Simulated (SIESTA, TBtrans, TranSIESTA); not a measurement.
# Transport through 11 atomic layers of ZnSe(001), Se-terminated, between Au(100) leads (relaxed at zero bias, lead layers held), part 3 of 4

Which level of theory is enough for the transmission of 11 atomic layers of ZnSe(001), Se-terminated, between Au(100) leads (relaxed at zero bias, lead layers held)? The current runs along the third cell vector; the first and last atoms are layers of the leads.

SIESTA 5.4.2, TranSIESTA 5.4.2 and TBtrans 5.4.2; PBE, numerical atomic orbitals (DZP), PseudoDojo norm-conserving files converted to PSML; other levels are named step by step (the session's first sound run).

So far, conductance (G₀): step 5 (T(E) at 0 V) 0.00385. Also open channels of the lead: step 5 1.92.

## Step 6: The junction at zero bias, case periodic cell

This step: PBE, numerical atomic orbitals (DZP), PseudoDojo norm-conserving files converted to PSML; periodic run of the junction (SIESTA 5.4.2).

Changed here: periodic cell. A periodic run needs no contour and no self-energies in its cycle; at zero bias it agrees with the open one where the leads screen well.

File DEV.fdf:

```
SystemLabel DEV
NumberOfAtoms 37
NumberOfSpecies 3
%block ChemicalSpeciesLabel
  1 79 Au
  2 34 Se
  3 30 Zn
%endblock ChemicalSpeciesLabel
LatticeConstant 1.0 Ang
%block LatticeVectors
  4.170000 0.000000 0.000000
  0.000000 4.170000 0.000000
  0.000000 0.000000 42.254891
%endblock LatticeVectors
AtomicCoordinatesFormat Ang
%block AtomicCoordinatesAndAtomicSpecies
  0.000000 0.000000 1.042500 1
  2.085000 2.085000 1.042500 1
  2.085000 0.000000 3.127500 1
  0.000000 2.085000 3.127500 1
  0.000000 0.000000 5.212500 1
  2.085000 2.085000 5.212500 1
  2.085000 0.000000 7.297500 1
  0.000000 2.085000 7.297500 1
  -0.000000 0.000000 9.315194 1
  2.085000 2.085000 9.301234 1
  2.085000 0.000000 11.232670 1
  -0.000000 2.085000 11.389349 1
  -0.000000 0.000000 13.225969 2
  2.085000 -0.000000 14.611744 3
  2.085000 2.085000 15.974863 2
  -0.000000 2.085000 17.344929 3
  0.000000 -0.000000 18.711715 2
  2.085000 0.000000 20.085287 3
  2.085000 2.085000 21.456921 2
  0.000000 2.085000 22.825229 3
  0.000000 -0.000000 24.195214 2
  2.085000 -0.000000 25.562917 3
  2.085000 2.085000 26.950630 2
  2.085000 0.000000 28.956502 1
  0.000000 2.085000 28.802732 1
  -0.000000 0.000000 30.908016 1
  2.085000 2.085000 30.892232 1
  2.085000 0.000000 32.930048 1
  -0.000000 2.085000 32.933043 1
  0.000000 0.000000 34.957391 1
  2.085000 2.085000 34.957391 1
  2.085000 0.000000 37.042391 1
  0.000000 2.085000 37.042391 1
  0.000000 0.000000 39.127391 1
  2.085000 2.085000 39.127391 1
  2.085000 0.000000 41.212391 1
  0.000000 2.085000 41.212391 1
%endblock AtomicCoordinatesAndAtomicSpecies
XC.Functional GGA
XC.Authors PBE
PAO.BasisSize DZP
PAO.EnergyShift 0.01 Ry
PAO.SplitNorm 0.15
Mesh.Cutoff 300 Ry
ElectronicTemperature 300 K
Spin non-polarized
MaxSCFIterations 200
SCF.MustConverge true
SCF.DM.Tolerance 0.0001
SCF.H.Tolerance 0.001 eV
SCF.Mixer.Method Pulay
SCF.Mixer.Weight 0.05
SCF.Mixer.History 10
WriteMullikenPop 1
%block kgrid.MonkhorstPack
  6 0 0 0.0
  0 6 0 0.0
  0 0 2 0.0
%endblock kgrid.MonkhorstPack
%block TS.Elecs
  Left
  Right
%endblock TS.Elecs
%block TS.Elec.Left
  HS ELEC.TSHS
  DM-init bulk
  chemical-potential Left
  semi-inf-direction -A3
  electrode-position 1
  bulk true
  Eta 0.0001 eV
  Out-of-core true
  tbt.Out-of-core false
%endblock TS.Elec.Left
%block TS.Elec.Right
  HS ELEC.TSHS
  DM-init bulk
  chemical-potential Right
  semi-inf-direction +A3
  electrode-position end -1
  bulk true
  Eta 0.0001 eV
  Out-of-core true
  tbt.Out-of-core false
%endblock TS.Elec.Right
%block TS.ChemPots
  Left
  Right
%endblock TS.ChemPots
%block TS.ChemPot.Left
  mu V/2
  contour.eq
    begin
      C-Left
      T-Left
    end
%endblock TS.ChemPot.Left
%block TS.Contour.C-Left
  part circle
  from -150.0 eV + V/2 to -10 kT + V/2
  points 40
  method g-legendre
%endblock TS.Contour.C-Left
%block TS.Contour.T-Left
  part tail
  from prev to inf
  points 10
  method g-fermi
%endblock TS.Contour.T-Left
%block TS.ChemPot.Right
  mu -V/2
  contour.eq
    begin
      C-Right
      T-Right
    end
%endblock TS.ChemPot.Right
%block TS.Contour.C-Right
  part circle
  from -150.0 eV - V/2 to -10 kT - V/2
  points 40
  method g-legendre
%endblock TS.Contour.C-Right
%block TS.Contour.T-Right
  part tail
  from prev to inf
  points 10
  method g-fermi
%endblock TS.Contour.T-Right
TS.Elecs.Neglect.Principal true
TS.Contours.Eq.Pole 2.5 eV
%block TS.Contours.nEq
  neq
%endblock TS.Contours.nEq
%block TS.Contour.nEq.neq
  part line
  from -|V|/2 - 5 kT to |V|/2 + 5 kT
  delta 0.02 eV
  method mid-rule
%endblock TS.Contour.nEq.neq
Diag.ParallelOverK true
SaveElectrostaticPotential true
DM.UseSaveDM true
SolutionMethod diagon
TS.HS.Save true
```

Launch:

```sh
$ OMP_NUM_THREADS=1 mpirun -n 4 siesta DEV.fdf > periodic.scf0.out
```

What it wrote:

```text
[...]
initatomlists: Number of atoms, orbitals, and projectors:     37   697   848
siesta: k-grid: Number of k-points = 46
Attempting to read DM from file... Failed...
InitMesh: MESH = 48 x 48 x 450 = 1036800
[...]
iscf     Eharris(eV)        E_KS(eV)     FreeEng(eV)     dDmax    Ef(eV) dHmax(eV)
[...]
scf:   25  -153038.682852  -153038.682850  -153038.709007  0.000081 -1.922945  0.002602
   scf:   26  -153038.682853  -153038.682852  -153038.709008  0.000065 -1.922997  0.002022
   scf:   27  -153038.682854  -153038.682853  -153038.709009  0.000075 -1.923083  0.001293
   scf:   28  -153038.682852  -153038.682853  -153038.709009  0.000037 -1.923079  0.000575
[...]
SCF Convergence by DM+H criterion
max |DM_out - DM_in|         :     0.0000374950
max |H_out - H_in|      (eV) :     0.0005751257
SCF cycle converged after 28 iterations
siesta:         Total = -153038.682853
siesta:         Fermi =      -1.923079
Job completed
```

Wall time 8.3 min (4 MPI ranks of Arm Neoverse V1, shared host); peak memory 1.3 GiB.

Counted from each run's Fermi level, the end layer's on-site energies lie 0.011 eV from those of the bulk electrode, a small step on average.

## Step 7: Transmission at zero bias, case periodic cell

This step: PBE, numerical atomic orbitals (DZP), PseudoDojo norm-conserving files converted to PSML; Hamiltonian of the periodic cell between leads' self-energies (TBtrans 5.4.2).

File TBT.fdf:

```
TS.Voltage 0 eV
TBT.HS DEV.TSHS
%block TBT.k
  12 0 0 0.0
  0 12 0 0.0
  0 0 1 0.0
%endblock TBT.k
%block TBT.Contour.line
  from -0.62 eV to 0.62 eV
  delta 0.04 eV
  method mid-rule
%endblock TBT.Contour.line
TBT.T.Bulk true
TBT.DOS.Gf true
TBT.T.Eig 0
TBT.Elecs.Eta 0.0001 eV
%include DEV.fdf
```

Launch:

```sh
$ OMP_NUM_THREADS=1 mpirun -n 4 tbtrans TBT.fdf > periodic.tbt0.out
```

What it wrote:

```text
[set-up: chosen lines alone; mixer, timer, moment and ruler lines and repeats of a warning are left out throughout]
                           *  WELCOME TO TBtrans  *
reinit: Reading from file TBT.fdf
reinit: System Label: DEV
tbt: Number of transport k-points = 74
tbt: Electronic temperature (reference)             =  300.0000 K
tbt: No applied bias
tbt:           >> Electrodes <<
tbt: >> Left
tbt:   Chemical shift                               =    0.000000 eV
tbt:   Electronic temperature                       =  300.000000 K
[...]
tbt:   Electronic temperature                       =  300.000000 K
tbt:   Electrode self-energy imaginary Eta          =  0.1000E-03 eV
ts:              >> TBtrans contour <<
 Left principal cell is perfect!
 Right principal cell is perfect!
Region (21): [A]-device
  [ 9 -- 29 ]
  [ 1 -- 8 ]
  [ 9 -- 14 ]
  [ 30 -- 37 ]
  [ 23 -- 29 ]
Region (5): [TRI] device region
tbt: [memory] sum of electrode and sparse: 9.847 MB
tbt: Estimated file size of DEV.TBT.nc: 6.135 MB
[...]
Currents (ensure entire Fermi function window):
Left -> Right, V [V] / I [A]:  0.00000     V /  0.00000     A
Left -> Right, V [V] / P [W]:  0.00000     V /  0.00000     W
```

It took 4.2 min on 4 MPI ranks; peak memory 0.22 GiB.

One spin. The transmission by energy, zero at the Fermi level:

```csv
energy (eV),transmission
-0.600,0.0324
-0.560,0.00826
-0.520,0.00649
-0.480,0.00486
-0.440,0.00514
-0.400,0.00485
-0.360,0.00501
-0.320,0.00547
-0.280,0.00401
-0.240,0.00370
-0.200,0.00353
-0.160,0.00342
-0.120,0.00335
-0.080,0.00330
-0.040,0.00328
0.000,0.00328
0.040,0.00330
0.080,0.00333
0.120,0.00339
0.160,0.00347
0.200,0.00357
0.240,0.00370
0.280,0.00385
0.320,0.00404
0.360,0.00426
0.400,0.00453
0.440,0.00484
0.480,0.00521
0.520,0.00566
0.560,0.00620
0.600,0.00685
```

The conductance is 0.00329 G0, 14 % under that of the case PBE, DZP. Per area that is a resistance of 0.681 Ω µm².

## Step 8: Self-consistent junction, 0 V, case basis SZP, periodic cell

This step: PBE, numerical atomic orbitals (SZP), PseudoDojo norm-conserving files converted to PSML; periodic run of the junction (SIESTA 5.4.2).

Changed here: basis SZP, periodic cell. A smaller basis is cheaper as a rule and a larger one more complete; the conductance shows what that is worth. The electrode was run again at this level first.

DEV.fdf: that of step 6 with these lines changed.

```diff
@@ -56,3 +56,3 @@
 XC.Authors PBE
-PAO.BasisSize DZP
+PAO.BasisSize SZP
 PAO.EnergyShift 0.01 Ry
```

Launch:

```sh
$ OMP_NUM_THREADS=1 mpirun -n 4 siesta DEV.fdf > szp.scf0.out
```

What it wrote:

```text
[...]
initatomlists: Number of atoms, orbitals, and projectors:     37   487   848
siesta: k-grid: Number of k-points = 46
Attempting to read DM from file... Failed...
InitMesh: MESH = 48 x 48 x 450 = 1036800
[...]
iscf     Eharris(eV)        E_KS(eV)     FreeEng(eV)     dDmax    Ef(eV) dHmax(eV)
[...]
scf:   23  -153022.974571  -153022.974546  -153022.999408  0.000217 -1.767030  0.005107
   scf:   24  -153022.974553  -153022.974550  -153022.999409  0.000105 -1.767385  0.002550
   scf:   25  -153022.974549  -153022.974550  -153022.999410  0.000032 -1.767776  0.001074
   scf:   26  -153022.974550  -153022.974550  -153022.999410  0.000006 -1.767784  0.000791
[...]
SCF Convergence by DM+H criterion
max |DM_out - DM_in|         :     0.0000064080
max |H_out - H_in|      (eV) :     0.0007911644
SCF cycle converged after 26 iterations
siesta:         Total = -153022.974550
siesta:         Fermi =      -1.767784
Job completed
```

Elapsed: 3.2 min, on 4 MPI ranks; peak memory 1.1 GiB.

Counted from each run's Fermi level, the end layer's on-site energies lie 0.011 eV from those of the bulk electrode, a small step on average. The largest force on an atom between the electrode layers is 0.43 eV/Å.

## Step 9: Transmission at zero bias, case basis SZP, periodic cell

This step: PBE, numerical atomic orbitals (SZP), PseudoDojo norm-conserving files converted to PSML; Hamiltonian of the periodic cell between leads' self-energies (TBtrans 5.4.2).

TBT.fdf is that of step 7.

Launch:

```sh
$ OMP_NUM_THREADS=1 mpirun -n 4 tbtrans TBT.fdf > szp.tbt0.out
```

What it wrote:

```text
[set-up: chosen lines alone; mixer, timer, moment and ruler lines and repeats of a warning are left out throughout]
                           *  WELCOME TO TBtrans  *
reinit: Reading from file TBT.fdf
reinit: System Label: DEV
tbt: Number of transport k-points = 74
tbt: Electronic temperature (reference)             =  300.0000 K
tbt: No applied bias
tbt:           >> Electrodes <<
tbt: >> Left
tbt:   Chemical shift                               =    0.000000 eV
tbt:   Electronic temperature                       =  300.000000 K
[...]
tbt:   Electronic temperature                       =  300.000000 K
tbt:   Electrode self-energy imaginary Eta          =  0.1000E-03 eV
ts:              >> TBtrans contour <<
 Left principal cell is perfect!
 Right principal cell is perfect!
Region (21): [A]-device
  [ 9 -- 29 ]
  [ 1 -- 8 ]
  [ 9 -- 14 ]
  [ 30 -- 37 ]
  [ 23 -- 29 ]
Region (5): [TRI] device region
tbt: [memory] sum of electrode and sparse: 6.061 MB
tbt: Estimated file size of DEV.TBT.nc: 4.296 MB
[...]
Currents (ensure entire Fermi function window):
Left -> Right, V [V] / I [A]:  0.00000     V /  0.00000     A
Left -> Right, V [V] / P [W]:  0.00000     V /  0.00000     W
```

It took 86 s on 4 MPI ranks; peak memory 0.2 GiB.

One spin. Transmission against energy, zero at the Fermi level:

energy (eV), transmission and a bar from the least value:
```
   -0.600    0.00241 ###########################
   -0.560    0.00241 ###########################
   -0.520    0.00151 ##############
   -0.480    0.00224 #########################
   -0.440    0.00165 ################
   -0.400    0.00259 ##############################
   -0.360    0.00154 ##############
   -0.320    0.00116 ########
   -0.280    0.00102 ######
   -0.240    0.00093 #####
   -0.200    0.00086 ####
   -0.160    0.00081 ###
   -0.120    0.00077 ###
   -0.080    0.00074 ##
   -0.040    0.00071 ##
    0.000    0.00068 #
    0.040    0.00066 #
    0.080    0.00064 #
    0.120    0.00063 
    0.160    0.00062 
    0.200    0.00061 
    0.240    0.00060 
    0.280    0.00060 
    0.320    0.00060 
    0.360    0.00060 
    0.400    0.00060 
    0.440    0.00061 
    0.480    0.00061 
    0.520    0.00062 
    0.560    0.00064 #
    0.600    0.00065 #
```

The conductance is 6.9e-4 G0, 0.18 times that of the case PBE, DZP. The thermopower is positive, since T(E) falls through the Fermi level. By hand: Mott's formula S = −(π²k²T/3e) d ln T/dE has the factor 7.33 µV/K × eV at 300 K; T(−0.05 eV) = 7.15e-4 and T(+0.05 eV) = 6.57e-4 give a slope of -0.851 per eV and S ≈ 6.23 µV/K, against 6.33 from the full integral. Per area that is a resistance of 3.27 Ω µm².

## Step 10: Self-consistent junction, 0 V, case functional LDA, periodic cell

This step: LDA, numerical atomic orbitals (DZP), PseudoDojo norm-conserving files converted to PSML; periodic run of the junction (SIESTA 5.4.2).

Changed here: functional LDA, periodic cell. The functional moves the levels of the channel against the Fermi level. The electrode was run again at this level first.

DEV.fdf: that of step 8 with these lines changed.

```diff
@@ -54,5 +54,5 @@
 %endblock AtomicCoordinatesAndAtomicSpecies
-XC.Functional GGA
-XC.Authors PBE
-PAO.BasisSize SZP
+XC.Functional LDA
+XC.Authors PW92
+PAO.BasisSize DZP
 PAO.EnergyShift 0.01 Ry
```

Launch:

```sh
$ OMP_NUM_THREADS=1 mpirun -n 4 siesta DEV.fdf > lda.scf0.out
```

What it wrote:

```text
[...]
initatomlists: Number of atoms, orbitals, and projectors:     37   697   848
siesta: k-grid: Number of k-points = 46
Attempting to read DM from file... Failed...
InitMesh: MESH = 48 x 48 x 450 = 1036800
[...]
iscf     Eharris(eV)        E_KS(eV)     FreeEng(eV)     dDmax    Ef(eV) dHmax(eV)
[...]
scf:   26  -152553.342788  -152553.342788  -152553.368701  0.000037 -2.312595  0.002570
   scf:   27  -152553.342790  -152553.342789  -152553.368701  0.000051 -2.312802  0.001356
   scf:   28  -152553.342790  -152553.342790  -152553.368702  0.000019 -2.312881  0.001166
   scf:   29  -152553.342790  -152553.342790  -152553.368702  0.000029 -2.312888  0.000783
[...]
SCF Convergence by DM+H criterion
max |DM_out - DM_in|         :     0.0000294003
max |H_out - H_in|      (eV) :     0.0007828438
SCF cycle converged after 29 iterations
siesta:         Total = -152553.342790
siesta:         Fermi =      -2.312888
Job completed
```

Elapsed: 8.8 min, on 4 MPI ranks; peak memory 1.3 GiB.

Counted from each run's Fermi level, the end layer's on-site energies lie 0.014 eV from those of the bulk electrode, a small step on average. The largest force on an atom between the electrode layers is 0.39 eV/Å.

## Step 11: Transmission at zero bias, case functional LDA, periodic cell

This step: LDA, numerical atomic orbitals (DZP), PseudoDojo norm-conserving files converted to PSML; Hamiltonian of the periodic cell between leads' self-energies (TBtrans 5.4.2).

TBT.fdf is that of step 9.

Launch:

```sh
$ OMP_NUM_THREADS=1 mpirun -n 4 tbtrans TBT.fdf > lda.tbt0.out
```

What it wrote:

```text
[set-up: chosen lines alone; mixer, timer, moment and ruler lines and repeats of a warning are left out throughout]
                           *  WELCOME TO TBtrans  *
reinit: Reading from file TBT.fdf
reinit: System Label: DEV
tbt: Number of transport k-points = 74
tbt: Electronic temperature (reference)             =  300.0000 K
tbt: No applied bias
tbt:           >> Electrodes <<
tbt: >> Left
tbt:   Chemical shift                               =    0.000000 eV
tbt:   Electronic temperature                       =  300.000000 K
[...]
tbt:   Electronic temperature                       =  300.000000 K
tbt:   Electrode self-energy imaginary Eta          =  0.1000E-03 eV
ts:              >> TBtrans contour <<
 Left principal cell is perfect!
 Right principal cell is perfect!
Region (21): [A]-device
  [ 9 -- 29 ]
  [ 1 -- 8 ]
  [ 9 -- 14 ]
  [ 30 -- 37 ]
  [ 23 -- 29 ]
Region (5): [TRI] device region
tbt: [memory] sum of electrode and sparse: 9.782 MB
tbt: Estimated file size of DEV.TBT.nc: 6.135 MB
[...]
Currents (ensure entire Fermi function window):
Left -> Right, V [V] / I [A]:  0.00000     V /  0.00000     A
Left -> Right, V [V] / P [W]:  0.00000     V /  0.00000     W
```

Run time: 4.2 min. Hardware: 4 MPI ranks; peak memory 0.22 GiB.

One spin. Table of transmission by energy, zero at the Fermi level:

```csv
energy (eV),transmission
-0.600,0.0128
-0.560,0.0268
-0.480,0.00762
-0.440,0.00671
-0.360,0.00759
-0.320,0.00682
-0.280,0.00858
-0.240,0.00588
-0.200,0.00543
-0.160,0.00524
-0.080,0.00508
-0.040,0.00507
0.000,0.00509
0.040,0.00514
0.080,0.00523
0.160,0.00551
0.200,0.00572
0.240,0.00596
0.320,0.00662
0.360,0.00704
0.440,0.00815
0.480,0.00887
0.560,0.0108
0.600,0.0121
```

The conductance is 0.00512 G0, 33 % over that of the case PBE, DZP. Per area that is a resistance of 0.439 Ω µm².

## Step 12: The junction at zero bias

This step: PBE, numerical atomic orbitals (DZP), PseudoDojo norm-conserving files converted to PSML; periodic run of the junction (SIESTA 5.4.2).

 The transverse mesh named in this case acts in the transmission step alone.

DEV.fdf: that of step 10 with these lines changed.

```diff
@@ -54,4 +54,4 @@
 %endblock AtomicCoordinatesAndAtomicSpecies
-XC.Functional LDA
-XC.Authors PW92
+XC.Functional GGA
+XC.Authors PBE
 PAO.BasisSize DZP
```

Launch:

```sh
$ OMP_NUM_THREADS=1 mpirun -n 4 siesta DEV.fdf > dense.scf0.out
```

What it wrote:

```text
[...]
initatomlists: Number of atoms, orbitals, and projectors:     37   697   848
siesta: k-grid: Number of k-points = 46
Attempting to read DM from file... Failed...
InitMesh: MESH = 48 x 48 x 450 = 1036800
[...]
iscf     Eharris(eV)        E_KS(eV)     FreeEng(eV)     dDmax    Ef(eV) dHmax(eV)
[...]
scf:   25  -153038.682852  -153038.682850  -153038.709007  0.000081 -1.922945  0.002602
   scf:   26  -153038.682853  -153038.682852  -153038.709008  0.000065 -1.922997  0.002022
   scf:   27  -153038.682854  -153038.682853  -153038.709009  0.000075 -1.923083  0.001293
   scf:   28  -153038.682852  -153038.682853  -153038.709009  0.000037 -1.923079  0.000575
[...]
SCF Convergence by DM+H criterion
max |DM_out - DM_in|         :     0.0000374950
max |H_out - H_in|      (eV) :     0.0005751257
SCF cycle converged after 28 iterations
siesta:         Total = -153038.682853
siesta:         Fermi =      -1.923079
Job completed
```

Elapsed: 8.3 min, on 4 MPI ranks; peak memory 1.3 GiB.

Counted from each run's Fermi level, the end layer's on-site energies lie 0.011 eV from those of the bulk electrode, a small step on average.

(Part 3 of 4 ends here.)

[Logs are printed without paths, hosts, clocks, repeated set-up lines and the standing remarks that a program may print on its own settings, such as how far it seeks lower states.]

[Hosts, paths, dates, database ids (printed as entryN), source tags and the programs' standing remarks are cut or masked in the printed files.]

[The hand estimate by Mott's formula is printed only where it lies within 25 % of the full integral.]
